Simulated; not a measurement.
# What other settings do to the phonons of SiHg2 (model cell, started as antifluorite)

Aim: a phonon run on SiHg2 (model cell, started as antifluorite) at the usual settings, then tests of other inputs against it.

Calculated with an electronic-structure code; DFT PBEsol, scalar-relativistic, plane waves, PAW.

The structure was built from a prototype and need not be the compound's stable phase.

## (1) Starting point

It takes space group Fm-3m (No. 225, cubic). The conventional cell has a = 6.427 Å, b = 6.427 Å, c = 6.427 Å, α = 90.00°, β = 90.00°, γ = 90.00°. Nearest to Si lie 8 Hg at 2.78 Å. Nearest to Hg lie 4 Si at 2.78 Å. Farther neighbours are not listed.

## (2) Modes at Γ

The cell comes from relaxations at this level that are not shown. The zone centre comes first: it holds the modes that light can see, as far as symmetry allows. No field response is asked, since the mesh shows no gap.

The input, input.yaml:

```yaml
crystal:
  lattice:
    - [0.0, 3.2133606144, 3.2133606144]
    - [3.2133606144, 0.0, 3.2133606144]
    - [3.2133606144, 3.2133606144, 0.0]
  atoms:
    - { symbol: Si, position: [0.0, 0.0, 0.0] }
    - { symbol: Hg, position: [0.25, 0.25, 0.25] }
    - { symbol: Hg, position: [0.75, 0.75, 0.75] }
kpoints:
  mp_grid: { grid: [12, 12, 12] }
hamiltonian:
  xc: pbesol
scf:
  occupations: { method: methfessel_paxton, width: 0.15 }
output:
  eigenvalues: true
phonons:
  method: dfpt
```

On the command line:

```sh
dft run input.yaml --threads 4 --pin off --max-ram 7168MiB --backend cpu --events-out ev --progress --plain --runs-dir out
```

Numbers of over 12 decimals in the logs are rounded to 6 here.

Log:

```text
zone centre: on kpoints.mp_grid the ground state, and the responses unless they are solved on pairs of k-points, stand on 163 of the mesh's 1728 k-points, reduced under 8 symmetry operations, with k and −k counted as one. Each operation leaves every solved displacement unchanged or reverses it
Engine: dft, aarch64-unknown-linux-gnu
Pseudopotentials: kind: paw
Pseudopotential: Si, paw, valence charge 4, recommended cutoff 420 eV (normal), Si.paw
Pseudopotential: Hg, paw, valence charge 20, recommended cutoff 420 eV (normal), Hg.paw
Functional definition: PBEsol
  exchange = pbesol_x
  correlation = pbesol_c
Crystal: 3 atoms, lattice volume = 66.360 Å³
Basis set: ecut = 420 eV, 1291 PW (Γ), exchange–correlation on 64×64×64 points (8 copies of the dense FFT grid, shifted against one another)
Bands: 27, of which v1, the nominal top of the filled ones, is band 22 counted from 1 (21 counted from 0)
Symmetry: 48 space group operations
k-points: 163 of 1728 (irreducible under 8 space group operations, time reversal used)
Non-local potential: Si, projectors of the file, l = 0: 2, l = 1: 2, l = 2: 2
Non-local potential: Hg, projectors of the file, l = 0: 3, l = 1: 2, l = 2: 2, l = 3: 1
PAW form: soft (Blöchl's): semilocal exchange-correlation on the pseudo side does not see the compensation charge
PAW frozen core: Si, regenerated for the run's functional, and the local potential with it (the file was generated under x = pbe(κ = 0.804, μ = 0.219515), c = pbe(β = 0.066725))
PAW frozen core: Hg, regenerated for the run's functional, and the local potential with it (the file was generated under x = pbe(κ = 0.804, μ = 0.219515), c = pbe(β = 0.066725))
PAW one-centre angular grid: Si, 110 points (default); XC on 64 Gauss nodes
PAW one-centre angular grid: Hg, 590 points (default); XC on 64 Gauss nodes
Initial density: superposition of atomic densities (neutral atoms: chi_scale 0, normalization atom), corrected by the library's trained network
Initial wavefunctions: pseudopotential atomic-orbital guess
Functional: x = pbesol(κ = 0.804, μ = 0.123457), c = pbesol(β = 0.046)
SCF iter   1: F=—  HF=-27956.717156 eV  |F-HF|=—  |Δ(HF+E_count)|=         —  Δρ=4.48e-3  dr2=1.96e-2  ethr=1.77e-3  ⟨swp⟩=5.1  Hψ=17395  notcnv=0
preconditioner: auto → Kerker (q_TF=auto, 2.548 Å⁻¹)  [metal: Δε(μ)=0.061 eV  Ē_g=10.356 eV  σ=0.150 eV  W_gap=0.33  n_scr=14 (ndim 8)  ℏωp=24.1 eV  f_vac=0.053  D(μ)=0.83/eV (n_scr^D=0)]
SCF iter   2: F=—  HF=-27956.714091 eV  |F-HF|=—  |Δ(HF+E_count)|=   3.07e-3  S|Δr|=    0.00e0  Δρ=2.53e-3  dr2=7.79e-3  ethr=4.46e-5  ⟨swp⟩=2.4  Hψ=7338  notcnv=0
SCF iter   3: F=—  HF=-27956.711640 eV  |F-HF|=—  |Δ(HF+E_count)|=   2.45e-3  S|Δr|=    0.00e0  Δρ=5.09e-4  dr2=4.71e-4  ethr=1.77e-5  ⟨swp⟩=2.0  Hψ=5959  notcnv=0
SCF iter   4: F=—  HF=-27956.711605 eV  |F-HF|=—  |Δ(HF+E_count)|=   3.57e-5  S|Δr|=    0.00e0  Δρ=2.48e-4  dr2=8.78e-5  ethr=1.07e-6  ⟨swp⟩=2.0  Hψ=4844  notcnv=0
SCF iter   5: F=—  HF=-27956.711652 eV  |F-HF|=—  |Δ(HF+E_count)|=   4.69e-5  S|Δr|=    0.00e0  Δρ=8.68e-5  dr2=9.53e-6  ethr=2.00e-7  ⟨swp⟩=2.0  Hψ=5895  notcnv=0
SCF iter   6: F=—  HF=-27956.711675 eV  |F-HF|=—  |Δ(HF+E_count)|=   2.32e-5  S|Δr|=    0.00e0  Δρ=1.79e-5  dr2=1.62e-7  ethr=2.17e-8  ⟨swp⟩=2.0  Hψ=6508  notcnv=0
SCF iter   7: F=—  HF=-27956.711675 eV  |F-HF|=—  |Δ(HF+E_count)|=   7.59e-7  S|Δr|=    0.00e0  Δρ=4.76e-6  dr2=1.04e-8  ethr=3.67e-10  ⟨swp⟩=2.0  Hψ=6605  notcnv=0
SCF iter   8: F=—  HF=-27956.711675 eV  |F-HF|=—  |Δ(HF+E_count)|=   2.90e-8  S|Δr|=    0.00e0  Δρ=7.38e-7  dr2=3.24e-10  ethr=2.37e-11  ⟨swp⟩=2.0  Hψ=6566  notcnv=0
SCF iter   9: F=—  HF=-27956.711675 eV  |F-HF|=—  |Δ(HF+E_count)|=   1.70e-9  S|Δr|=    0.00e0  Δρ=2.31e-7  dr2=2.87e-11  ethr=1.00e-12  ⟨swp⟩=2.0  Hψ=6607  notcnv=0
SCF iter  10: F=-27956.711675 eV  HF=-27956.711675 eV  |F-HF|=1.46e-11  |Δ(HF+E_count)|=  4.37e-11  S|Δr|=    0.00e0  Δρ=4.82e-8  dr2=1.40e-12  ethr=1.00e-12  ⟨swp⟩=7.9  Hψ=19833  notcnv=0
SCF 1 converged in 10 iterations: F = -27956.711675 eV  dr2 = 1.40e-12
  greatest PAW one-centre occupation: 1.000 electrons in one spin orbital (limit 2), on the Hg atom at site 2 (counted from 0), in its partial waves of l = 0
DFPT response loops at Γ: preconditioner auto → Kerker (q_TF=auto, 2.548 Å⁻¹) (partly filled bands, converged f_vac=0.047); β = 1.00, the filter's whole step (`scf.mixing.beta` (0.50) is not read by the response loops under this deck's `scf.mixing.preconditioner`; to damp them name `kerker` or `kerker_dos`, under which they read `scf.mixing.beta`, and type it under 1.00, their step now; both keys bind the ground state too); Broyden in place of MSR1
SCF converged after 10 iterations
Stability not checked: this state was not tested for a lower state beside it, because cold or Methfessel-Paxton smearing, or corrected tetrahedra, fill the levels in a way that the test cannot read (fill_not_monotonic; see scf.lower_state_search)
Free energy (F): -27956.711675 eV
Harris-Foulkes:  -27956.711675 eV  (|F-HF|=1.46e-11)
Internal energy: -27956.712741 eV  (E = F + TS)
E sigma→0 (E₀):  -27956.711942 eV
Entropy (-TS):   0.001065 eV (0.355 meV/atom)
Fermi energy:    12.714249 eV
--- Per-component energies (eV) ---
  E_band       = -850.539572
  E_kinetic    = 1246.834299
  E_local      = -5851.782807  (includes V_loc(G=0)·N_el)
  E_nonlocal   = 176.093238
  E_hartree    = 2518.582443
  E_xc         = -493.322696
  E_vxc        = -571.193546  (∫ρ·V_xc dr)
  E_paw        = -20098.360374  (= ΣΔE_a)
  E_vpaw       = -887.657540  (= ΣTr[D̂ρ^β])
  E_aug_tail   = 0.001807  (compensation charges beyond the density's cutoff)
  E_ewald      = -5455.447514
  E_core_change = 0.688863  (= ΣΔE_core)
  E_smearing   = 0.001065  (= −TS)
  E_closure    = -0.000000  (closes the sum)
  Σ components = -27956.711675   (vs F -27956.711675, Δ=0.00e0)
--- Band table (eV; the first three rows and the last of 163) ---
  k-point 0: bands = [... 18 lower, 6.5067, 12.4238, 14.0733, 14.0733, 14.0733, 14.1928, 14.5612, 14.5612, ... 1 higher]
  k-point 1: bands = [... 18 lower, 6.4611, 12.0668, 12.9251, 13.7863, 13.7863, 14.3940, 14.9084, 14.9084, ... 1 higher]
  k-point 2: bands = [... 18 lower, 6.3316, 10.8411, 12.3060, 13.4270, 13.4270, 15.0619, 15.4060, 15.4060, ... 1 higher]
  k-point 162: bands = [... 18 lower, 7.2118, 8.1361, 8.1361, 9.4246, 15.2887, 15.2887, 16.7049, 17.1861, ... 1 higher]
--- Phonons (Γ-DFPT): 2 representative perturbations + reference, on 163 of 1728 k-points (Σ response iterations 6) ---
  k mesh reduced under 8 symmetry operations, with k and −k counted as one. Each operation leaves every solved displacement unchanged or reverses it
  ASR residual: 3.022e-5 → 0.000e0 eV/Å²; symmetrization residual: 7.827e-6 eV/Å²
  ASR residual per site (eV/Å²): 1.55e-5 3.02e-5 3.02e-5
  Γ frequencies (cm⁻¹): 0.00 0.00 0.00 71.52 71.52 71.52 127.02 127.02 127.02
  non-analytic LO–TO correction: not included (Born effective charges unavailable; polar crystals: no LO–TO splitting at Γ)
```

Elapsed: 23 s, on 4 threads of Arm Neoverse V1, shared host; peak memory 0.98 GiB; 89 s of CPU time.

The column dr2 measures how far the density is from self-consistency, as an energy; F and HF (Harris–Foulkes) agree once it is small.

Numbers from this step:

```yaml
volume_per_atom: 22.12 Å³
gap_on_the_k_mesh: 0 eV
sum_rule_residual_before_enforcement: 3.02e-5 eV/Å²
point_group: m-3m
highest_optical_mode_at_the_zone_centre_no_lo_to_term: 127.0 cm⁻¹
lowest_optical_zone_centre_mode: 71.52 cm⁻¹
```

Patterns of degenerate modes are one choice out of their space. The modes at Γ (shares of kinetic energy by element, %):

```
mode  frequency (cm⁻¹)  symmetry  Si %  Hg %
   1               0.0  acoustic     7    93
   2               0.0  acoustic     7    93
   3               0.0  acoustic     7    93
   4              71.5       T2g     0   100
   5              71.5       T2g     0   100
   6              71.5       T2g     0   100
   7             127.0       T1u    93     7
   8             127.0       T1u    93     7
   9             127.0       T1u    93     7
```

Displacements in mode 6 (71.5 cm⁻¹), the largest set to 1:
```
Si1  0.00  0.00  0.00
Hg2  0.06  0.00 -1.00
Hg3 -0.06  0.00  1.00
```

Displacements in mode 7 (127.0 cm⁻¹), the largest set to 1:
```
Si1  0.00  0.00  1.00
Hg2  0.00  0.00 -0.07
Hg3  0.00  0.00 -0.07
```

Before it was imposed, the acoustic sum rule was missed by 3.0e-5 eV/Å². Small misses are needed for a sound result but don't prove that mesh and cutoff are converged. The lowest optical mode is real, 71.5 cm⁻¹.

## (3) The dispersion

Stability and thermal properties need the whole zone. Linear response on a 4×4×4 q mesh gives force constants as far as a supercell of that size would.

Changes to input.yaml since step 2:

```diff
@@ -19 +19,8 @@
   method: dfpt
+  qmesh: [4, 4, 4]
+  temperatures: { t_max: 1000, t_step: 50 }
+  qpath:
+    path:
+      - [[0.0, 0.0, 0.0], [0.5, 0.0, 0.5], [0.625, 0.25, 0.625]]
+      - [[0.375, 0.375, 0.75], [0.0, 0.0, 0.0], [0.5, 0.5, 0.5], [0.5, 0.25, 0.75], [0.5, 0.0, 0.5]]
+    npoints: 10
```

Log:

```text
Warning: phonons: the dynamical matrix that this run interpolates holds no multipole term above the dipole-dipole one, and a site of this crystal is no centre of inversion, so its interpolated transverse optical and acoustic branches and sound speeds can stay off near Gamma, and the density of states and the thermodynamics with them. What a run solves at a wave vector of phonons.qpoints, Gamma apart, where the deck admits one, is free of this, and under fd what a larger phonons.supercell samples
[...]
Crystal: 3 atoms, lattice volume = 66.360 Å³
Basis set: ecut = 420 eV, 1291 PW (Γ), exchange–correlation on 64×64×64 points (8 copies of the dense FFT grid, shifted against one another)
Bands: 27, of which v1, the nominal top of the filled ones, is band 22 counted from 1 (21 counted from 0)
Symmetry: 48 space group operations
k-points: 72 of 1728
[...]
SCF iter   1: F=—  HF=-27956.717046 eV  |F-HF|=—  |Δ(HF+E_count)|=         —  Δρ=4.48e-3  dr2=1.96e-2  ethr=1.77e-3  ⟨swp⟩=5.1  Hψ=7678  notcnv=0
[...]
SCF iter  10: F=-27956.711675 eV  HF=-27956.711675 eV  |F-HF|=3.64e-12  |Δ(HF+E_count)|=  4.00e-11  S|Δr|=    0.00e0  Δρ=4.54e-8  dr2=1.24e-12  ethr=1.00e-12  ⟨swp⟩=7.6  Hψ=8598  notcnv=0
SCF 1 converged in 10 iterations: F = -27956.711675 eV  dr2 = 1.24e-12
[...]
iter 1 solved again at ethr=2.88e-8 eV; its pass at ethr=3.10e-3 eV (dr2=1.27e-5 eV) is discarded
SCF iter   1: F=—  HF=-27956.711674 eV  |F-HF|=—  |Δ(HF+E_count)|=         —  Δρ=3.71e-7  dr2=7.93e-11  ethr=2.88e-8  ⟨swp⟩=3.6  Hψ=12979  notcnv=0
eigensolver tolerance schedule: the retry pair's looser diagonalisation over-reported the residual by 159781.36 of it (diagonalisation noise at an unbounded share of the residual, at the tolerance the schedule requests for it); recorded, not acted on — ethr = c·dr2/N_el stays at c = 1.0e-1
[...]
SCF iter   2: F=—  HF=-27956.711675 eV  |F-HF|=—  |Δ(HF+E_count)|=   1.95e-6  S|Δr|=    0.00e0  Δρ=2.46e-7  dr2=3.21e-11  ethr=1.00e-12  ⟨swp⟩=3.1  Hψ=4528  notcnv=0
[...]
SCF iter   4: F=-27956.711675 eV  HF=-27956.711675 eV  |F-HF|=7.28e-12  |Δ(HF+E_count)|=    0.00e0  S|Δr|=    0.00e0  Δρ=5.94e-8  dr2=1.99e-12  ethr=1.00e-12  ⟨swp⟩=3.0  Hψ=4787  notcnv=0
SCF 2 converged in 4 iterations: F = -27956.711675 eV  dr2 = 1.99e-12
phonons: the bands overlap, so this run is a metal and interpolates without the dipole-dipole term. If the crystal is really an insulator or semiconductor, its LO-TO splitting is missing
NSCF: frozen V_eff on 72 k-points
[...]
DFPT response loops at q = (0, 0, 0) (fractional): preconditioner auto → Kerker (q_TF=auto, 2.548 Å⁻¹) (partly filled bands, converged f_vac=0.047); β = 1.00, the filter's whole step (`scf.mixing.beta` (0.50) is not read by the response loops under this deck's `scf.mixing.preconditioner`; to damp them name `kerker` or `kerker_dos`, under which they read `scf.mixing.beta`, and type it under 1.00, their step now; both keys bind the ground state too); Broyden in place of MSR1
[...]
phonons.qmesh, q = [0.0000, 0.2500, -0.5000]: its response loops start from zero, take more passes and end by a threshold: the memory limit or budget leaves too little room for the subspace of the ground state's own states beside the solves, or none could be made (phonons.method)
[...]
SCF converged after 10 iterations
[...]
Free energy (F): -27956.711675 eV
[...]
Internal energy: -27956.712741 eV  (E = F + TS)
E sigma→0 (E₀):  -27956.711942 eV
Entropy (-TS):   0.001065 eV (0.355 meV/atom)
Fermi energy:    12.714249 eV
[...]
--- Band table (eV; the first three rows and the last of 72) ---
  k-point 0: bands = [... 18 lower, 6.5067, 12.4238, 14.0733, 14.0733, 14.0733, 14.1928, 14.5612, 14.5612, ... 1 higher]
  k-point 1: bands = [... 18 lower, 6.4611, 12.0668, 12.9251, 13.7863, 13.7863, 14.3940, 14.9084, 14.9084, ... 1 higher]
  k-point 2: bands = [... 18 lower, 6.3316, 10.8411, 12.3060, 13.4270, 13.4270, 15.0619, 15.4060, 15.4060, ... 1 higher]
  k-point 71: bands = [... 18 lower, 7.2118, 8.1361, 8.1361, 9.4246, 15.2887, 15.2887, 16.7049, 17.1861, ... 1 higher]
--- Phonons (Γ-DFPT): 2 representative perturbations + reference (Σ response iterations 6) ---
  ASR residual: 2.912e-5 → 0.000e0 eV/Å²; symmetrization residual: 7.688e-6 eV/Å²
  ASR residual per site (eV/Å²): 1.58e-5 2.91e-5 2.91e-5
  Γ frequencies (cm⁻¹): 0.00 0.00 0.00 71.52 71.52 71.52 127.02 127.02 127.02
--- Phonons (arbitrary-q DFPT): 8 irreducible q on the 4×4×4 mesh ---
  q = [0.0000, 0.0000, 0.0000] (star 1, of the zone-centre solve; hermiticity 6.76e-6, symmetrization 2.95e-12): 0.00 0.00 0.00 71.52 71.52 71.52 127.02 127.02 127.02
  q = [0.0000, 0.0000, 0.2500] (star 8, 2 solved perturbations on 936 of 1728 k-point pairs; hermiticity 1.44e-6, symmetrization 6.50e-12): 20.26 20.26 51.28 60.90 66.97 66.97 145.93 145.93 179.86
[...]
q = [0.0000, 0.2500, 0.2500] (star 6, 4 solved perturbations in 1608 linear systems a pass and spin channel, the states on 510 of 1728 k-point pairs; hermiticity 2.98e-6, symmetrization 1.27e-12): 18.18 18.18 57.93 58.47 58.47 64.30 160.62 160.62 174.58
[...]
sum rule: each row above includes the acoustic sum rule's correction from the zone centre's row sums; it moved no ω² by more than (0.39 cm⁻¹)²
  mesh force constants: q→R imaginary residual 5.64e-18; ASR residual 2.912e-5 → 0.000e0 eV/Å²; symmetrization residual 4.885e-15 eV/Å²
  interpolated dispersion: 62 rows × 9 modes
  density of states and harmonic sums: on the 20×20×20 q-mesh, interpolated from the force constants of a 4×4×4 supercell (no non-analytic term)
  largest difference from the sums on the solved wave vectors: F 2.22e-2 eV, S 2.69e-5 and C_V 4.72e-6 eV/K
  zero-point energy: 0.051096 eV/cell   skipped modes (ω ≤ 0): 41, of them read as no rigid motion or as one in doubt: 38 (1.324e-1 modes/cell left out, lowest -16.05 cm⁻¹)   left out of the sums: 1.48e-2 of the cell's modes: C_V's classical limit lies that fraction below 3 k_B per atom; for a crystal, a wire or a layer, F and S can be off by more, and a phonons.interpolated_qmesh denser along its periods is the remedy for the sampling
```

Wall time 20 min (4 threads); peak memory 4.4 GiB.

This step gave:

* sum-rule residual before enforcement: 2.91e-5 eV/Å²
* lowest frequency on the path: -16.05 cm⁻¹
* highest frequency on the path or at a solved wavevector: 215.2 cm⁻¹
* lowest mode on the q mesh (acoustic modes at Γ apart): -15.39 cm⁻¹

Frequencies (cm⁻¹) solved at each irreducible wavevector; negative means imaginary. Frequencies by wavevector, by row:

```
q in reciprocal lattice units  star  mode 1  mode 2  mode 3  mode 4  mode 5  mode 6  mode 7  mode 8  mode 9
                        0 0 0     1       0       0       0    71.5    71.5    71.5     127     127     127
                     0 0 0.25     8    20.3    20.3    51.3    60.9      67      67   145.9   145.9   179.9
                     0 0 -0.5     4    28.1    28.1      36      64      64    70.5   162.6   162.6   214.1
                  0 0.25 0.25     6    18.2    18.2    57.9    58.5    58.5    64.3   160.6   160.6   174.6
                  0 0.25 -0.5    24    24.2    28.1    33.8    52.5    56.1    77.3   175.6   187.8   206.8
                 0 0.25 -0.25    12    26.4    34.6      38    60.4    61.5    69.2   170.5   191.1   201.9
                  0 -0.5 -0.5     3   -14.3    32.4    32.4    37.8    37.8    86.2   182.2   182.2   215.2
              0.25 -0.5 -0.25     6   -15.4    40.1    45.4    45.4    47.2    80.6   203.2   205.3   205.3
```

Symmetry leaves 8 wavevectors to solve. The lowest mode among them, the acoustic zeros apart, lies at q = (0.25, -0.5, -0.25) and is imaginary, 15.4i cm⁻¹, so the energy falls along it.

## (4) Test: Raman by displacements

The change under test: Raman by displacements. Against the base run the input also has a cap on SCF iterations.

input.yaml, the sections that differ from step 3:

```yaml
scf:
  occupations: { method: methfessel_paxton, width: 0.15 }
  max_iter: 80
phonons:
  method: fd
  supercell: [1, 1, 1]
  raman: true
# crystal, kpoints, hamiltonian, output: as in step 3
```

Log:

```text
Error: invalid value for `phonons.raman`: set with method: fd — Raman tensors are formed of the response to a field inside a basis, which finite displacements do not solve; remove raman or use method: dfpt
```

Wall time 0.02 s (4 threads); peak memory 0.031 GiB.

The input was rejected at the start.

The program's message: “Error: invalid value for `phonons.raman`: set with method: fd — Raman tensors are formed of the response to a field inside a basis, which finite displacements do not solve; remove raman or use method: …”

The fault put into the input: Raman tensors asked of finite displacements.

(Continued in part 2 of 2.)

[Logs are printed without paths, hosts, clocks, repeated set-up lines and the standing remarks that a program may print on its own settings, such as how far it seeks lower states.]

[Hosts, paths, dates, database ids (printed as entryN), source tags and the programs' standing remarks are cut or masked in the printed files.]
